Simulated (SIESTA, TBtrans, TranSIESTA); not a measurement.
# Transport through Na chain with one bond drawn out by 0.3 Å, first of a series

How does the conductance change along a series of junctions, the first being Na chain with one bond drawn out by 0.3 Å? The current runs along the third cell vector; the first and last atoms are layers of the leads.

Program: SIESTA 5.4.2, TranSIESTA 5.4.2 and TBtrans 5.4.2. Level of theory: PBE, numerical atomic orbitals (SZP), PseudoDojo norm-conserving files converted to PSML; Green functions with half-infinite leads, in the first sound run; inputs show where later runs differ. Results are calculated unless marked as measured.

### 1. Set-up

The cell holds 10 atoms: 10 Na. Its edges and angles: a = 9.000 Å, b = 9.000 Å, c = 33.300 Å, α = 90.0°, β = 90.0°, γ = 90.0°. Regions: left electrode layer, 3 atoms (3 Na); scattering region, 4 atoms (4 Na); right electrode layer, 3 atoms (3 Na). Vacuum lies along a and b. The structure's axis is c.

Coordinates:

```xyz
10
Lattice="9.0000 0.0000 0.0000 0.0000 9.0000 0.0000 0.0000 0.0000 33.3000" Properties=species:S:1:pos:R:3
Na    4.5000    4.5000    1.6500
Na    4.5000    4.5000    4.9500
Na    4.5000    4.5000    8.2500
Na    4.5000    4.5000   11.5500
Na    4.5000    4.5000   14.8500
Na    4.5000    4.5000   18.4500
Na    4.5000    4.5000   21.7500
Na    4.5000    4.5000   25.0500
Na    4.5000    4.5000   28.3500
Na    4.5000    4.5000   31.6500
```

### 2. One principal layer of the lead

First the electrode alone: a periodic run of one principal layer, saved for the self-energies. Its Fermi level is the reference for all that follows.

The input, ELEC.fdf:

```
SystemLabel ELEC
NumberOfAtoms 3
NumberOfSpecies 1
%block ChemicalSpeciesLabel
  1 11 Na
%endblock ChemicalSpeciesLabel
LatticeConstant 1.0 Ang
%block LatticeVectors
  9.000000 0.000000 0.000000
  0.000000 9.000000 0.000000
  0.000000 0.000000 9.900000
%endblock LatticeVectors
AtomicCoordinatesFormat Ang
%block AtomicCoordinatesAndAtomicSpecies
  4.500000 4.500000 1.650000 1
  4.500000 4.500000 4.950000 1
  4.500000 4.500000 8.250000 1
%endblock AtomicCoordinatesAndAtomicSpecies
XC.Functional GGA
XC.Authors PBE
PAO.BasisSize SZP
PAO.EnergyShift 0.01 Ry
PAO.SplitNorm 0.15
Mesh.Cutoff 300 Ry
ElectronicTemperature 300 K
Spin non-polarized
MaxSCFIterations 200
SCF.MustConverge true
SCF.DM.Tolerance 0.0001
SCF.H.Tolerance 0.001 eV
SCF.Mixer.Method Pulay
SCF.Mixer.Weight 0.1
SCF.Mixer.History 10
WriteMullikenPop 1
%block kgrid.MonkhorstPack
  1 0 0 0.0
  0 1 0 0.0
  0 0 32 0.0
%endblock kgrid.MonkhorstPack
Diag.ParallelOverK true
TS.HS.Save true
TS.DE.Save true
```

Run with:

```bash
$ OMP_NUM_THREADS=1 mpirun -n 2 siesta ELEC.fdf > s0.lead.out
```

Output:

```text
[set-up: chosen lines alone; mixer, timer, moment and ruler lines and repeats of a warning are left out throughout]
                           *  WELCOME TO SIESTA  *
reinit: Reading from file ELEC.fdf
reinit: System Label: ELEC
Semicore shell(s) with  8 electrons included in the valence for Na
%block PAO.Basis                 # Define Basis set
# WARNING: This information might be incomplete!
Na                    4                    # Species label, number of l-shells
 n=2   0   1                         # n, l, Nzeta
   2.609
   1.000
 n=3   0   1                         # n, l, Nzeta
   8.808
   1.000
 n=2   1   1                         # n, l, Nzeta
   3.003
   1.000
 n=3   1   1                         # n, l, Nzeta
   8.808
   1.000
%endblock PAO.Basis
siesta: System type = bulk
initatomlists: Number of atoms, orbitals, and projectors:      3    24    24
redata: Spin configuration                          = none
redata: Mesh Cutoff                                 =   300.0000 Ry
redata: Max. number of SCF Iter                     =      200
Total number of electrons:    27.000000
siesta: k-grid: Number of k-points = 17
Attempting to read DM from file... Failed...
InitMesh: MESH = 96 x 96 x 108 = 995328
InitMesh: Mesh cutoff (required, used) =   300.000   314.456 Ry
[...]
iscf     Eharris(eV)        E_KS(eV)     FreeEng(eV)     dDmax    Ef(eV) dHmax(eV)
   scf:    1    -3728.750830    -3727.121931    -3727.125723  0.598731 -2.590033  1.272379
   scf:    2    -3727.127521    -3727.124734    -3727.128527  0.003916 -2.597546  1.128729
   scf:    3    -3727.144339    -3727.134987    -3727.138787  0.029865 -2.655299  0.009902
   scf:    4    -3727.134995    -3727.134992    -3727.138793  0.002287 -2.652179  0.039211
   scf:    5    -3727.135008    -3727.135001    -3727.138802  0.000845 -2.647562  0.000835
   scf:    6    -3727.135001    -3727.135001    -3727.138802  0.000022 -2.647462  0.000059
SCF Convergence by DM+H criterion
max |DM_out - DM_in|         :     0.0000220755
max |H_out - H_in|      (eV) :     0.0000585648
SCF cycle converged after 6 iterations
[...]
siesta: E_KS(eV) =            -3727.1350
[...]
Max    0.000000    constrained
[...]
siesta: Final energy (eV):
siesta:  Band Struct. =    -833.940725
siesta:       Kinetic =    2283.241653
siesta:       Hartree =    2629.781779
siesta:         Edftu =       0.000000
siesta:       Eso     =       0.000000
siesta:    Ext. field =       0.000000
siesta:         Exch. =    -531.259343
siesta:         Corr. =     -29.271582
siesta:     Bulk bias =       0.000000
siesta:   Exch.-corr. =    -560.530925
siesta:  Ion-electron =   -7649.500616
siesta:       Ion-ion =    -430.126892
siesta:       Ekinion =       0.000000
siesta: D3 dispersion =       0.000000
siesta:         Total =   -3727.135001
siesta:         Fermi =      -2.647462
[...]
WARNING: BASIS_ENTHALPY and BASIS_HARRIS_ENTHALPY files are deprecated. They will be removed in future releases.
[...]
Mulliken Atomic Populations:
Atom #   charge [q] valence [e]  Species
     1    -0.000000    9.000000  Na
     2    -0.000000    9.000000  Na
     3     0.000000    9.000000  Na
--------------------
 Total    -0.000000
[...]
Job completed
Job completed
```

The job ended after 5.6 s (2 MPI ranks of Arm Neoverse V1, shared host; peak memory 0.45 GiB).

Numbers from this step:

```
free energy                                    : -3727.1388 eV
Fermi energy                                   : -2.647 eV
orbitals                                       : 24
largest coupling past the next principal layer : 0 eV
```

SIESTA lists orbital radii in bohr. The longest on the lead's atoms, 8.81 bohr, is 4.66 Å, so two such orbitals overlap up to 9.32 Å; the nearest atoms of layers two apart are 13.20 Å apart. The projectors of the pseudopotentials let the Hamiltonian reach a little farther than the overlap.

The open system couples each principal layer to its neighbours alone. The stored Hamiltonian has no element past the next layer.

### 3. Self-consistent junction, 0 V, case stretch 0.3 Å

This step: PBE, numerical atomic orbitals (SZP), PseudoDojo norm-conserving files converted to PSML; open system by non-equilibrium Green functions (TranSIESTA 5.4.2).

Now the junction itself. A periodic cycle gives a start, then the density is found from Green functions with open boundaries, summed on a complex contour that starts below the deepest valence shell.

The input, DEV.fdf:

```
SystemLabel DEV
NumberOfAtoms 10
NumberOfSpecies 1
%block ChemicalSpeciesLabel
  1 11 Na
%endblock ChemicalSpeciesLabel
LatticeConstant 1.0 Ang
%block LatticeVectors
  9.000000 0.000000 0.000000
  0.000000 9.000000 0.000000
  0.000000 0.000000 33.300000
%endblock LatticeVectors
AtomicCoordinatesFormat Ang
%block AtomicCoordinatesAndAtomicSpecies
  4.500000 4.500000 1.650000 1
  4.500000 4.500000 4.950000 1
  4.500000 4.500000 8.250000 1
  4.500000 4.500000 11.550000 1
  4.500000 4.500000 14.850000 1
  4.500000 4.500000 18.450000 1
  4.500000 4.500000 21.750000 1
  4.500000 4.500000 25.050000 1
  4.500000 4.500000 28.350000 1
  4.500000 4.500000 31.650000 1
%endblock AtomicCoordinatesAndAtomicSpecies
XC.Functional GGA
XC.Authors PBE
PAO.BasisSize SZP
PAO.EnergyShift 0.01 Ry
PAO.SplitNorm 0.15
Mesh.Cutoff 300 Ry
ElectronicTemperature 300 K
Spin non-polarized
MaxSCFIterations 200
SCF.MustConverge true
SCF.DM.Tolerance 0.002
SCF.H.Tolerance 0.03 eV
TS.SCF.DM.Tolerance 0.0001
TS.SCF.H.Tolerance 2.205e-04 Ry
SCF.Mixer.Method Pulay
SCF.Mixer.Weight 0.1
SCF.Mixer.History 10
WriteMullikenPop 1
%block kgrid.MonkhorstPack
  1 0 0 0.0
  0 1 0 0.0
  0 0 5 0.0
%endblock kgrid.MonkhorstPack
%block TS.Elecs
  Left
  Right
%endblock TS.Elecs
%block TS.Elec.Left
  HS ELEC.TSHS
  DM-init bulk
  chemical-potential Left
  semi-inf-direction -A3
  electrode-position 1
  bulk true
  Eta 0.0001 eV
  Out-of-core true
  tbt.Out-of-core false
%endblock TS.Elec.Left
%block TS.Elec.Right
  HS ELEC.TSHS
  DM-init bulk
  chemical-potential Right
  semi-inf-direction +A3
  electrode-position end -1
  bulk true
  Eta 0.0001 eV
  Out-of-core true
  tbt.Out-of-core false
%endblock TS.Elec.Right
%block TS.ChemPots
  Left
  Right
%endblock TS.ChemPots
%block TS.ChemPot.Left
  mu V/2
  contour.eq
    begin
      C-Left
      T-Left
    end
%endblock TS.ChemPot.Left
%block TS.Contour.C-Left
  part circle
  from -80.0 eV + V/2 to -10 kT + V/2
  points 40
  method g-legendre
%endblock TS.Contour.C-Left
%block TS.Contour.T-Left
  part tail
  from prev to inf
  points 10
  method g-fermi
%endblock TS.Contour.T-Left
%block TS.ChemPot.Right
  mu -V/2
  contour.eq
    begin
      C-Right
      T-Right
    end
%endblock TS.ChemPot.Right
%block TS.Contour.C-Right
  part circle
  from -80.0 eV - V/2 to -10 kT - V/2
  points 40
  method g-legendre
%endblock TS.Contour.C-Right
%block TS.Contour.T-Right
  part tail
  from prev to inf
  points 10
  method g-fermi
%endblock TS.Contour.T-Right
TS.Elecs.Neglect.Principal true
TS.Contours.Eq.Pole 2.5 eV
%block TS.Contours.nEq
  neq
%endblock TS.Contours.nEq
%block TS.Contour.nEq.neq
  part line
  from -|V|/2 - 5 kT to |V|/2 + 5 kT
  delta 0.02 eV
  method mid-rule
%endblock TS.Contour.nEq.neq
SaveElectrostaticPotential true
DM.UseSaveDM true
SolutionMethod transiesta
TS.Voltage 0 eV
TS.SCF.dQ.Converge false
TS.Contours.nEq.Eta 0.005 eV
```

Run with:

```bash
$ OMP_NUM_THREADS=1 mpirun -n 2 siesta DEV.fdf > s0.scf0.out
```

Output:

```text
[set-up: chosen lines alone; mixer, timer, moment and ruler lines and repeats of a warning are left out throughout]
                           *  WELCOME TO SIESTA  *
reinit: Reading from file DEV.fdf
reinit: System Label: DEV
Semicore shell(s) with  8 electrons included in the valence for Na
# WARNING: This information might be incomplete!
siesta: System type = bulk
initatomlists: Number of atoms, orbitals, and projectors:     10    80    80
redata: Spin configuration                          = none
redata: Mesh Cutoff                                 =   300.0000 Ry
redata: Max. number of SCF Iter                     =      200
Total number of electrons:    90.000000
siesta: k-grid: Number of k-points = 3
ts: Voltage                                         =    0.0000 Volts
ts: Electronic temperature                          =  300.000000 K
ts: Solution method                                 =    BTD
ts:           >> Electrodes <<
ts: >> Left
ts:   Semi-infinite direction for electrode         = negative wrt. E3
ts:   Chemical shift                                =    0.000000 eV
ts:   Electronic temperature                        =  300.000000 K
ts:   Bulk H, S in electrode region                 =    T
ts: >> Right
ts:   Semi-infinite direction for electrode         = positive wrt. E3
ts:   Chemical shift                                =    0.000000 eV
ts:   Electronic temperature                        =  300.000000 K
ts:   Bulk H, S in electrode region                 =    T
ts:            >> Residual contour <<
ts:    Number of poles                              =   16
ts:          >> Equilibrium contour <<
 Left principal cell is perfect!
 Right principal cell is perfect!
Attempting to read DM, EDM from TSDE file... Failed...
Attempting to read DM from file... Failed...
transiesta: Initialization run using siesta
InitMesh: MESH = 96 x 96 x 360 = 3317760
InitMesh: Mesh cutoff (required, used) =   300.000   314.456 Ry
[...]
iscf     Eharris(eV)        E_KS(eV)     FreeEng(eV)     dDmax    Ef(eV) dHmax(eV)
   scf:    1   -12429.363567   -12423.727787   -12423.737505  0.610622 -2.587894  1.494395
   scf:    2   -12423.747594   -12423.738103   -12423.747891  0.003935 -2.605046  1.182906
   scf:    3   -12423.785890   -12423.763860   -12423.773842  0.016487 -2.646629  0.771575
   scf:    4   -12423.777760   -12423.771914   -12423.781983  0.013891 -2.698335  0.066260
   scf:    5   -12423.773367   -12423.772800   -12423.782827  0.003498 -2.698492  0.023073
   scf:    6   -12423.773114   -12423.773020   -12423.782997  0.003004 -2.693757  0.026791
   scf:    7   -12423.773040   -12423.773035   -12423.783013  0.000467 -2.694688  0.004593
SCF Convergence by DM+H criterion
max |DM_out - DM_in|         :     0.0004671343
max |H_out - H_in|      (eV) :     0.0045934621
SCF cycle converged after 7 iterations
[...]
*  WELCOME TO TRANSIESTA  *
[...]
transiesta: Initializing bulk DM in electrodes.
[...]
transiesta: Charge distribution, target =     90.00000
Total charge                  [Q]  :     89.99150
Device                        [D]  :     35.68959
Left                          [E1] :    26.67818
Left                 / device [C1] :     0.31187
Right                         [E2] :    26.67818
Right                / device [C2] :     0.31187
Other                         [O]  :      0.32182
Excess charge                [dQ]  : -8.49563E-03
ts-q:         D        E1        C1        E2        C2         dQ
ts-q:    35.689    26.678     0.315    26.678     0.315 -0.300E-02
[...]
iscf     Eharris(eV)        E_KS(eV)     FreeEng(eV)     dDmax    Ef(eV) dHmax(eV)
ts-scf:    1   -14564.781479   -14564.684730   -14564.684730  0.004114 -2.694688  0.021498
ts-q:    35.691    26.678     0.315    26.678     0.315 -0.149E-02
ts-scf:    2   -14564.685776   -14564.685228   -14564.685228  0.000684 -2.694688  0.009367
ts-q:    35.689    26.678     0.315    26.678     0.315 -0.359E-02
ts-scf:    3   -14564.665715   -14564.675523   -14564.675523  0.000411 -2.694688  0.007102
ts-q:    35.689    26.678     0.314    26.678     0.314 -0.369E-02
ts-scf:    4   -14564.674684   -14564.675106   -14564.675106  0.000169 -2.694688  0.007299
ts-q:    35.690    26.678     0.314    26.678     0.314 -0.348E-02
ts-scf:    5   -14564.702124   -14564.688611   -14564.688611  0.000798 -2.694688  0.001035
ts-q:    35.690    26.678     0.314    26.678     0.314 -0.347E-02
ts-scf:    6   -14564.687271   -14564.687941   -14564.687941  0.000084 -2.694688  0.000764
SCF Convergence by DM+H criterion
max |DM_out - DM_in|         :     0.0000840242
max |H_out - H_in|      (eV) :     0.0007635307
     Q(TS) - Q(dev)          :    -0.0034678687
SCF cycle converged after 6 iterations
[...]
siesta: E_KS(eV) =           -12423.7683
[...]
Max    0.135741    constrained
[...]
Max    0.135741    constrained
[...]
transiesta: Charge distribution, target =     90.00000
Total charge                  [Q]  :     89.99653
Device                        [D]  :     35.68959
Left                          [E1] :    26.67818
Left                 / device [C1] :     0.31438
Right                         [E2] :    26.67818
Right                / device [C2] :     0.31438
Other                         [O]  :      0.32182
Excess charge                [dQ]  : -3.46787E-03
[...]
siesta: Final energy (eV):
siesta:  Band Struct. =   -2784.273742
siesta:       Kinetic =    7610.586915
siesta:       Hartree =    8747.110419
siesta:         Edftu =       0.000000
siesta:       Eso     =       0.000000
siesta:    Ext. field =       0.000000
siesta:         Exch. =   -1770.736232
siesta:         Corr. =     -97.554167
siesta:     Bulk bias =       0.000000
siesta:   Exch.-corr. =   -1868.290399
siesta:  Ion-electron =  -25465.118139
siesta:       Ion-ion =   -1448.057084
siesta:       Ekinion =       0.000000
siesta: D3 dispersion =       0.000000
siesta:         Total =  -12423.768289
ts:         E-dN  =       0.000000
ts:     Band Stru =   -1113.114073
ts:       Kinetic =    3044.296304
ts:      Ion-elec =  -23039.747181
ts:         Total =  -14564.687941
siesta:         Fermi =      -2.694688
siesta: Atomic forces (eV/Ang):
siesta:      1    0.000000    0.000000    0.040347
siesta:      2   -0.000000    0.000000    0.005127
siesta:      3   -0.000000   -0.000000   -0.049101
siesta:      4   -0.000000    0.000000    0.040462
siesta:      5    0.000000    0.000000    0.135741
siesta:      6    0.000000    0.000000   -0.135741
siesta:      7   -0.000000   -0.000000   -0.040462
siesta:      8    0.000000   -0.000000    0.049101
siesta:      9   -0.000000    0.000000   -0.005127
siesta:     10   -0.000000    0.000000   -0.040347
siesta: ----------------------------------------
siesta:    Tot   -0.000000    0.000000   -0.000000
[...]
WARNING: BASIS_ENTHALPY and BASIS_HARRIS_ENTHALPY files are deprecated. They will be removed in future releases.
[...]
Mulliken Atomic Populations:
Atom #   charge [q] valence [e]  Species
     1    -0.000000    9.000000  Na
     2     0.000039    8.999961  Na
     3     0.003680    8.996320  Na
     4    -0.003847    9.003847  Na
     5     0.001862    8.998138  Na
     6     0.001862    8.998138  Na
     7    -0.003847    9.003847  Na
     8     0.003680    8.996320  Na
     9     0.000039    8.999961  Na
    10     0.000000    9.000000  Na
--------------------
 Total     0.003468
dhscf: Vacuum level (max, mean) =   -0.044464   -0.052714 eV
[...]
Job completed
Job completed
```

Run time: 30 s. Hardware: 2 MPI ranks; peak memory 0.75 GiB.

This step gave:

```yaml
orbitals: 80
excess_charge_of_the_open_region: -0.00347 e
```

The open region is not held to a fixed charge; it ends 0.0035 electron under neutrality, which is small.

(Part 1 of 3 ends here.)

[Logs are printed without paths, hosts, clocks, repeated set-up lines and the standing remarks that a program may print on its own settings, such as how far it seeks lower states.]

[Hosts, paths, dates, database ids (printed as entryN), source tags and the programs' standing remarks are cut or masked in the printed files.]

[The hand estimate by Mott's formula is printed only where it lies within 25 % of the full integral.]
